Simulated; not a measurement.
Some values are withheld and marked by numbers in brackets.

### Molecular dynamics of TiO2(110) slab (48 atoms)

The cell holds 48 atoms: 16 Ti and 32 O. Cell: a = 5.918 Å, b = 6.497 Å, c = 24.279 Å, α = 90.0°, β = 90.0°, γ = 90.0°. It derives from TiO2 (rutile). rutile TiO2 (cell 4.594, 4.594, 2.959, 90, 90, 90), (110) slab of 4 repeat layers, 2 x 1 surface cells, 12 A of vacuum; every coordinate displaced by a Gaussian of 0.02 A. Vacuum lies along c.

| Quantity | Value |
| --- | --- |
| method | Kohn-Sham DFT, LDA, PAW (set soft_2), plane waves |
| program | unnamed code |
| settings of one run | cutoff 420 eV, 2×2×1 k-mesh, fixed occupations, threads 4, repeats 1×1×1 |
| cost | 3 runs, 14 min in all on 4 threads of Arm Neoverse V2, shared host (the runs of this entry) |
| notes | The program’s warnings: xc potential rough in thin density. The run spans 0.13 ps, too short for its means to be equilibrium values. |
| mean temperature, second half | [1] |
| temperature swing, second half | 67.2 K |
| slope of the conserved energy against time, by least squares | -0.5481 meV/atom/ps |
| free energy per atom | -1188.2241 eV/atom |
| r.m.s. force component | 0.9171 eV/Å |
| spacing of highest filled and lowest empty level | 1.463 eV |
| potential in mid-vacuum, over the Fermi level | 7.253 eV |
| wall time of the 3 DFT runs | 14 min |

**Question.** What are the withheld values?

[1] mean temperature, second half (TiO2(110) slab): 545.1 K. Over the second half of 128 fs the temperature averages 545 K, falling from about 608 to 438 K (means over the first and last quarter of that half). The conserved energy stays within 0.17 meV/atom, peak to peak.

[Hosts, paths, dates, database ids (printed as entryN), source tags and the programs' standing remarks are cut or masked in the printed files.]
